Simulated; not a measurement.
# The 1T-ZrS2 bilayer (AA) under a gate

How does the 1T-ZrS2 bilayer (AA) take up charge from its gate?

Program: an electronic-structure code. Level of theory: plane-wave DFT, PBE-D3(BJ), built-in PAW, in the first sound run; inputs show where later runs differ. Results are calculated unless marked as measured.

This is a report of a sequence of runs, with most program output left out.

## (1) The structure

The cell holds 6 atoms: 4 S and 2 Zr. Its edges and angles: a = 3.680 Å, b = 3.680 Å, c = 49.602 Å, α = 90.0°, β = 90.0°, γ = 120.0°. Regions: layer 1: 1T-ZrS2, 3 atoms (2 S and 1 Zr); layer 2: 1T-ZrS2, 3 atoms (2 S and 1 Zr). Vacuum lies along c.

## (2) Relaxing the slab

The starting cell is a guess, so the in-plane lattice and the atoms are relaxed first, with the slab cut off from its images along the normal.

File input.yaml:

```yaml
crystal:
  lattice:
    - [3.68, 0.0, 0.0]
    - [-1.84, 3.1869734859, 0.0]
    - [0.0, 0.0, 49.6016082617]
  atoms:
    - { symbol: S, position: [0.6666666667, 0.3333333333, 0.4062368279] }
    - { symbol: Zr, position: [0.0, 0.0, 0.4379979365] }
    - { symbol: S, position: [0.3333333333, 0.6666666667, 0.4697590451] }
    - { symbol: S, position: [0.6666666667, 0.3333333333, 0.5302409549] }
    - { symbol: Zr, position: [0.0, 0.0, 0.5620020635] }
    - { symbol: S, position: [0.3333333333, 0.6666666667, 0.5937631721] }
  periodic: [true, true, false]
kpoints:
  mp_grid: { grid: [12, 12, 1] }
hamiltonian:
  xc: pbe
  dispersion: d3bj
scf:
  occupations: { method: fermi_dirac, width: 0.05 }
  convergence: { dr2_threshold: 1.0e-09 }
relax:
  f_tol: 0.004
  max_steps: 90
  cell: {}
output:
  write_potential: true
  write_density: true
  volumetric_format: npy
```

Run with:

```sh
dft run input.yaml --threads 4 --pin off --max-ram 16384MiB --backend cpu --events-out ev --progress --plain --runs-dir out
```

It took 87 s on 4 threads of Arm Neoverse N1, shared host; peak memory 1.1 GiB; 5.6 min of CPU time.

Relaxation path:

```csv
step,energy less that of the first step (eV),largest force component (eV/Å),volume (Å³)
1,0.0000,1.3619,581.73
2,-0.2567,0.8664,573.08
3,-0.3937,0.0689,572.64
4,-0.3800,0.1535,569.37
5,-0.4002,0.0208,569.99
6,-0.4010,0.0030,569.42
7*,-0.4007,0.0030,569.42
```

Relaxation steps marked * repeat the geometry before them on a plane-wave basis chosen anew for their cell, so energy and pressure can jump there. Relaxation step 4 was tried and not accepted.

The run keeps the 12 symmetry operations that it works with, so distortions that break them were not tested.

```csv
cell as run,before,after,change
a (Å),3.680,3.641,-1.1 %
b (Å),3.680,3.641,-1.1 %
```

The atoms that moved most (Å, along periodic axes as changes of fractional coordinates times the final cell, across vacuum about the mean position):

```csv
atom,dx,dy,dz,length
S1,0.000,0.000,0.316,0.316
S6,0.000,0.000,-0.316,0.316
Zr2,0.000,0.000,0.203,0.203
Zr5,0.000,0.000,-0.203,0.203
S4,0.000,0.000,-0.087,0.087
S3,0.000,0.000,0.087,0.087
```

The relaxed structure:

```xyz
6
Lattice="3.6409 0.0000 0.0000 -1.8204 3.1531 0.0000 0.0000 0.0000 49.6016" Properties=species:S:1:pos:R:3
S     1.8204    1.0510   20.4665
Zr    0.0000    0.0000   21.9283
S     0.0000    2.1020   23.3874
S     1.8204    1.0510   26.2142
Zr    0.0000    0.0000   27.6733
S     0.0000    2.1020   29.1351
```

The lattice constant a goes from 3.680 to 3.641 Å.

## (3) Gated layer, added electrons 0, start network

The slab is cut off from its images along the normal. A charged sheet stands for each gate, the layer takes the opposite charge, and a barrier ahead of the sheet keeps electrons from leaking to it. The uncharged case sets the zero; a dense mesh is needed because few carriers fill a small part of the zone.

The cell differs from the one that the last finished run ended in (c 49.602 → 47.969 Å).

File input.yaml:

```yaml
crystal:
  lattice:
    - [3.6408520221, 0.0, 0.0]
    - [-1.8204260111, 3.1530703426, 0.0]
    - [0.0, 0.0, 47.968657843]
  atoms:
    - { symbol: S, position: [0.6666666667, 0.3333333333, 0.4096424808] }
    - { symbol: Zr, position: [0.0, 0.0, 0.4401171303] }
    - { symbol: S, position: [0.3333333333, 0.6666666667, 0.4705352223] }
    - { symbol: S, position: [0.6666666667, 0.3333333333, 0.5294647777] }
    - { symbol: Zr, position: [0.0, 0.0, 0.5598828697] }
    - { symbol: S, position: [0.3333333333, 0.6666666667, 0.5903575192] }
  periodic: [true, true, false]
  symmetry: { detect: true }
kpoints:
  mp_grid: { grid: [48, 48, 1] }
  band_path:
    path: [[0, 0, 0], [0.5, 0, 0], [0.33333333, 0.33333333, 0], [0, 0, 0]]
    npoints: 16
hamiltonian:
  xc: pbe
  dispersion: d3bj
scf:
  occupations: { method: fermi_dirac, width: 0.02585 }
  convergence: { dr2_threshold: 1.0e-10 }
output:
  forces: true
  eigenvalues: true
  dos: { projected: true, e_range: [-3, 3], de: 0.01 }
  write_potential: true
  write_density: true
  volumetric_format: npy
  elf: true
external_charges:
  - { charge: 0, barrier: 10, axis: 3, height: 31.819, sigma: 0.25 }
```

It took 4.5 min on 4 threads; peak memory 2.7 GiB; 18 min of CPU time.

This step gave:

| Item | Value |
| --- | --- |
| gap on the k-mesh | 1.010 eV |
| gap along the path | 1.010 eV |
| smallest direct gap along the path | 1.644 eV |
| gap, the smaller of path and mesh | 1.010 eV |
| potential beyond the upper barrier and gate, less the barrier, from the Fermi level | 5.874 eV |

Running mean over a fixed 2.5 Å (it still follows the layers) of the planar mean; beyond a gate it holds the 10 eV model barrier. Table of electron's electrostatic potential energy less the Fermi level by z:

```csv
z (Å),electron's electrostatic potential energy less the Fermi level (eV)
4,5.89
6,5.89
8,5.89
10,5.89
12,5.89
14,5.89
16,5.89
18,4.52
20,-6.17
22,-7.52
24,1.29
26,-7.67
28,-5.96
30,4.62
32,11.6
34,15.9
36,15.9
38,15.9
40,15.9
42,15.9
44,15.9
```

The density of states has structure finer than the step of the table below, so its rows give means over 0.1 eV, whole bins alone (the curve runs from -3 to 1.9 eV). Peaks (eV: height): -2.94: 17.6, -2.83: 13.8, -2.59: 12.5, -2.35: 8.88, -1.87: 8.74, -1.42: 9.16, -0.67: 9.57.

Table of density of states by energy, zero at the Fermi level of the run, which the smearing sets inside the gap; means over each step:

```csv
energy (eV),density of states (states/eV a cell)
-2.9,12.0
-2.8,10.3
-2.7,6.76
-2.6,10.1
-2.5,9.52
-2.4,4.59
-2.3,5.25
-2.2,2.75
-2.1,2.80
-2.0,4.86
-1.9,6.37
-1.8,6.01
-1.7,5.89
-1.6,7.13
-1.5,6.51
-1.4,7.34
-1.3,4.92
-1.2,4.28
-1.1,4.89
-1.0,2.21
-0.9,2.14
-0.8,2.23
-0.7,4.19
-0.6,0.533
-0.5,0.181
-0.4,0
-0.3,0
-0.2,0
-0.1,0
0.0,0
0.1,0
0.2,0
0.3,0
0.4,0
0.5,0.269
0.6,1.38
0.7,2.37
0.8,2.59
0.9,2.80
1.0,3.04
1.1,3.37
1.2,5.27
1.3,5.04
1.4,4.36
1.5,4.36
1.6,3.50
1.7,3.35
1.8,3.22
```

Projected DOS per atom over height of the atomic layer and energy from the Fermi level. Layers: S Zr S S Zr S from below.

Ten even steps from '0' (0.00 states/eV) to '9' (2.11 states/eV), each cell a mean:
```
050050
070070
191191
070070
040040
030030
000000
000000
000000
000000
000000
202202
202202
404404
616616
716617
616616
514415
313313
636636
747747
999999
```
Columns: height of the atomic layer (Å) from 19.6 to 28.3 (not evenly spaced); rows upwards: energy from the Fermi level (eV) from -2.98 to 1.87.

Electronic bands along the path, in eV, zero at the Fermi level of the run, which the smearing sets inside the gap:

```csv
point,band 21,band 22,band 23,band 24,band 25,band 26,band 27,band 28
Γ,-0.59,-0.59,-0.49,-0.49,1.15,1.15,1.18,1.18
halfway,-1.46,-1.32,-1.19,-0.84,0.94,0.98,2.33,2.37
M,-2.02,-1.55,-1.40,-1.37,0.52,0.62,2.94,2.95
halfway,-2.48,-2.22,-1.88,-1.63,1.22,1.37,2.84,2.85
K,-2.31,-2.29,-2.29,-1.95,1.90,1.97,2.54,2.54
halfway,-2.08,-2.06,-1.11,-1.00,1.50,1.61,1.78,1.95
Γ,-0.59,-0.59,-0.49,-0.49,1.15,1.15,1.18,1.18
```

Electrostatic potential energy in the ca plane at fractional y = 0.000, with atoms of Zr within 0.2 Å of it. With pseudopotentials it is smooth inside the atoms' cores, unlike the true potential.

Ten even steps from '0' (-70 eV) to '9' (0 eV), each cell a mean:
```
99999999999999999999985100278999999998400037
99999999999999999999987422589999999998742368
99999999999999999999998777889999999999876788
99999999999999999999999888999999999999988899
99999999999999999999899999998999999989999999
99999999999999999999999999999999999999999999
99999999999999999999998888899999999999888889
99999999999999999999998645789999999998764578
99999999999999999999986200378999999998510147
99999999999999999999985000168999999997400027
```
Columns run along c (16.0 Å, from fractional 0.26 to 0.59 of the cell; values clipped at the 3rd and 97th percentile), rows up along a (3.6 Å). Atoms in or near the plane, at fractional coordinates: Zr at (0.44, 0.00), Zr at (0.56, 0.00).

Valence density in the ca plane at fractional y = 0.000, with atoms of Zr within 0.2 Å of it. It is the smooth field of the valence electrons, not physical close to the nuclei.

Values in e/Å³, 6 rows by 16 columns, each cell a mean:
```
0.0 0.0 0.0 0.0 0.0 0.0 0.0 0.1 2.2 2.4 0.1 0.0 0.0 0.2 3.0 1.6
0.0 0.0 0.0 0.0 0.0 0.0 0.0 0.2 0.5 0.5 0.2 0.1 0.1 0.2 0.6 0.4
0.0 0.0 0.0 0.0 0.0 0.0 0.1 0.3 0.2 0.2 0.4 0.1 0.2 0.4 0.2 0.3
0.0 0.0 0.0 0.0 0.0 0.0 0.1 0.3 0.2 0.2 0.3 0.1 0.1 0.3 0.2 0.3
0.0 0.0 0.0 0.0 0.0 0.0 0.0 0.2 0.9 1.0 0.2 0.0 0.1 0.2 1.2 0.6
0.0 0.0 0.0 0.0 0.0 0.0 0.0 0.1 2.6 2.7 0.1 0.0 0.0 0.3 3.3 1.9
```
Columns run along c (16.0 Å, from fractional 0.26 to 0.59 of the cell), rows up along a (3.6 Å). Atoms in or near the plane, at fractional coordinates: Zr at (0.44, 0.00), Zr at (0.56, 0.00).

ELF in the ca plane at fractional y = 0.000, with atoms of Zr within 0.2 Å of it. It is the smooth field of the valence electrons, not physical close to the nuclei.

Ten even steps from '0' (0.00) to '9' (0.79), each cell a mean:
```
00000000000000000000006967930000000001795892
00000000000000000012323899622320001231489951
00000000000000001246763233247752004675223324
00000000000000002579997311489973016899621258
00000000000000013689998523699984027999842379
00000000000000013689998422589984016999732369
00000000000000001368884211268862015887421136
00000000000000000134532577424531002453267632
00000000000000000001115999821110000111698972
00000000000000000000007824940000000001882693
```
Columns run along c (16.0 Å, from fractional 0.26 to 0.59 of the cell), rows up along a (3.6 Å). Atoms in or near the plane, at fractional coordinates: Zr at (0.44, 0.00), Zr at (0.56, 0.00).

The gap, the smaller of path and mesh, is 1.010 eV.

## (4) Gated layer, added electrons 1×10¹³ per cm², start atoms

input.yaml, the sections that differ from step 3:

```yaml
total_charge: -0.01148
kpoints:
  mp_grid: { grid: [48, 48, 1] }
output:
  forces: true
  eigenvalues: true
  write_potential: true
  write_density: true
  volumetric_format: npy
external_charges:
  - { charge: 0, barrier: 10, axis: 3, height: 31.819, sigma: 0.25 }
  - { charge: 0.01148, axis: 3, height: 33.319, sigma: 0.5 }
# crystal, hamiltonian, scf: as in step 3
```

Elapsed: 5 min, on 4 threads; peak memory 2.7 GiB.

Numbers from this step:

| Quantity | Value |
| --- | --- |
| energy at zero smearing | -11987.0846 eV |
| potential beyond the upper barrier and gate, less the barrier, from the Fermi level | 4.616 eV |

Against the uncharged case this takes +1.26 V.

## (5) Gated layer, added electrons 3×10¹³ per cm², start atoms

Edit input.yaml of step 4 so:

```diff
@@ -14,3 +14,3 @@
   symmetry: { detect: true }
-total_charge: -0.01148
+total_charge: -0.03444
 kpoints:
@@ -31,2 +31,2 @@
   - { charge: 0, barrier: 10, axis: 3, height: 31.819, sigma: 0.25 }
-  - { charge: 0.01148, axis: 3, height: 33.319, sigma: 0.5 }
+  - { charge: 0.03444, axis: 3, height: 33.319, sigma: 0.5 }
```

It took 4.8 min on 4 threads; peak memory 2.7 GiB; 19 min of CPU time.

Against the uncharged case this takes +2.77 V.

## (6) Gated layer, added electrons 6×10¹³ per cm², start atoms

Edit input.yaml of step 5 so:

```diff
@@ -14,3 +14,3 @@
   symmetry: { detect: true }
-total_charge: -0.03444
+total_charge: -0.068879
 kpoints:
@@ -31,2 +31,2 @@
   - { charge: 0, barrier: 10, axis: 3, height: 31.819, sigma: 0.25 }
-  - { charge: 0.03444, axis: 3, height: 33.319, sigma: 0.5 }
+  - { charge: 0.068879, axis: 3, height: 33.319, sigma: 0.5 }
```

Wall time 4.8 min (4 threads); peak memory 2.8 GiB; 19 min of CPU time.

Against the uncharged case this takes +4.98 V.

## (7) Gated layer, added electrons 10×10¹³ per cm², start atoms

Edit input.yaml of step 6 so:

```diff
@@ -14,3 +14,3 @@
   symmetry: { detect: true }
-total_charge: -0.068879
+total_charge: -0.114799
 kpoints:
@@ -31,2 +31,2 @@
   - { charge: 0, barrier: 10, axis: 3, height: 31.819, sigma: 0.25 }
-  - { charge: 0.068879, axis: 3, height: 33.319, sigma: 0.5 }
+  - { charge: 0.114799, axis: 3, height: 33.319, sigma: 0.5 }
```

Wall time 5.5 min (4 threads); peak memory 2.7 GiB; 22 min of CPU time.

Running mean over a fixed 2.5 Å (it still follows the layers) of the planar mean; beyond a gate it holds the 10 eV model barrier. Table of electron's electrostatic potential energy less the Fermi level by z:

```csv
z (Å),electron's electrostatic potential energy less the Fermi level (eV)
4,5.42
6,5.42
8,5.42
10,5.42
12,5.42
14,5.42
16,5.42
18,4.05
20,-6.65
22,-8.00
24,0.763
26,-8.26
28,-6.71
30,2.46
32,6.15
34,8.22
36,8.01
38,8.01
40,8.01
42,8.01
44,8.01
```

Against the uncharged case this takes +7.86 V.

## (8) Gated layer, added electrons -1×10¹³ per cm², start atoms

Edit input.yaml of step 7 so:

```diff
@@ -14,3 +14,3 @@
   symmetry: { detect: true }
-total_charge: -0.114799
+total_charge: 0.01148
 kpoints:
@@ -31,2 +31,2 @@
   - { charge: 0, barrier: 10, axis: 3, height: 31.819, sigma: 0.25 }
-  - { charge: 0.114799, axis: 3, height: 33.319, sigma: 0.5 }
+  - { charge: -0.01148, axis: 3, height: 33.319, sigma: 0.5 }
```

Wall time 5 min (4 threads); peak memory 2.7 GiB; 20 min of CPU time.

Against the uncharged case this takes -1.28 V.

## (9) Gated layer, added electrons -3×10¹³ per cm², start atoms

Edit input.yaml of step 8 so:

```diff
@@ -14,3 +14,3 @@
   symmetry: { detect: true }
-total_charge: 0.01148
+total_charge: 0.03444
 kpoints:
@@ -31,2 +31,2 @@
   - { charge: 0, barrier: 10, axis: 3, height: 31.819, sigma: 0.25 }
-  - { charge: -0.01148, axis: 3, height: 33.319, sigma: 0.5 }
+  - { charge: -0.03444, axis: 3, height: 33.319, sigma: 0.5 }
```

Elapsed: 4.8 min, on 4 threads; peak memory 2.7 GiB.

Against the uncharged case this takes -2.84 V.

## (10) Gated layer, added electrons -6×10¹³ per cm²

input.yaml, the sections that differ from step 9:

```yaml
total_charge: 0.068879
kpoints:
  mp_grid: { grid: [48, 48, 1] }
  band_path:
    path: [[0, 0, 0], [0.5, 0, 0], [0.33333333, 0.33333333, 0], [0, 0, 0]]
    npoints: 16
output:
  forces: true
  eigenvalues: true
  dos: { projected: true, e_range: [-3, 3], de: 0.01 }
  write_potential: true
  write_density: true
  volumetric_format: npy
  elf: true
external_charges:
  - { charge: 0, barrier: 10, axis: 3, height: 31.819, sigma: 0.25 }
  - { charge: -0.068879, axis: 3, height: 33.319, sigma: 0.5 }
# crystal, hamiltonian, scf: as in step 9
```

The job ended after 6 min (4 threads; peak memory 2.8 GiB; 24 min of CPU time).

The density of states has structure finer than the step of the table below, so its rows give means over 0.1 eV, whole bins alone (the curve runs from -3 to 1.99 eV). Peaks (eV: height): -2.44: 15.0, -2.41: 16.8, -2.28: 15.0, -2.22: 17.1, -2.10: 15.6, -1.96: 10.4, -0.79: 10.2.

Density of states against energy, zero at the Fermi level; means over each step:

```csv
energy (eV),density of states (states/eV a cell)
-2.9,5.24
-2.8,6.21
-2.7,4.51
-2.6,5.41
-2.5,8.02
-2.4,12.9
-2.3,9.24
-2.2,10.1
-2.1,8.71
-2.0,8.86
-1.9,7.89
-1.8,5.34
-1.7,5.45
-1.6,3.09
-1.5,3.07
-1.4,5.44
-1.3,6.63
-1.2,5.78
-1.1,6.19
-1.0,6.39
-0.9,5.87
-0.8,7.84
-0.7,5.01
-0.6,4.95
-0.5,4.20
-0.4,2.19
-0.3,2.11
-0.2,2.16
-0.1,3.82
0.0,0.809
0.1,0.260
0.2,3.2e-4
0.3,0
0.4,0
0.5,0
0.6,0
0.7,0
0.8,0
0.9,0
1.0,3.2e-4
1.1,0.986
1.2,1.22
1.3,2.13
1.4,2.62
1.5,2.85
1.6,3.13
1.7,4.35
1.8,4.21
1.9,5.06
```

Against the uncharged case this takes -5.14 V.

## (11) Gated layer, added electrons -10×10¹³ per cm²

Edit input.yaml of step 10 so:

```diff
@@ -14,3 +14,3 @@
   symmetry: { detect: true }
-total_charge: 0.068879
+total_charge: 0.114799
 kpoints:
@@ -36,2 +36,2 @@
   - { charge: 0, barrier: 10, axis: 3, height: 31.819, sigma: 0.25 }
-  - { charge: -0.068879, axis: 3, height: 33.319, sigma: 0.5 }
+  - { charge: -0.114799, axis: 3, height: 33.319, sigma: 0.5 }
```

The job ended after 5.9 min (4 threads; peak memory 2.7 GiB; 23 min of CPU time).

(Continued in part 2 of 2.)

[Logs are printed without paths, hosts, clocks, repeated set-up lines and the standing remarks that a program may print on its own settings, such as how far it seeks lower states.]

[Hosts, paths, dates, database ids (printed as entryN), source tags and the programs' standing remarks are cut or masked in the printed files.]

[Maps of the electrostatic potential energy from the program leave out the sawtooth potential of an applied field or a dipole correction, so their vacuum need not be flat; planar profiles and work functions include it.]

[The density of states shown here was stored with 400 of the rows of the run's finer table, so its peaks can read low, often by over a quarter, or be missed, and its means over a window can be off by a tenth or more.]
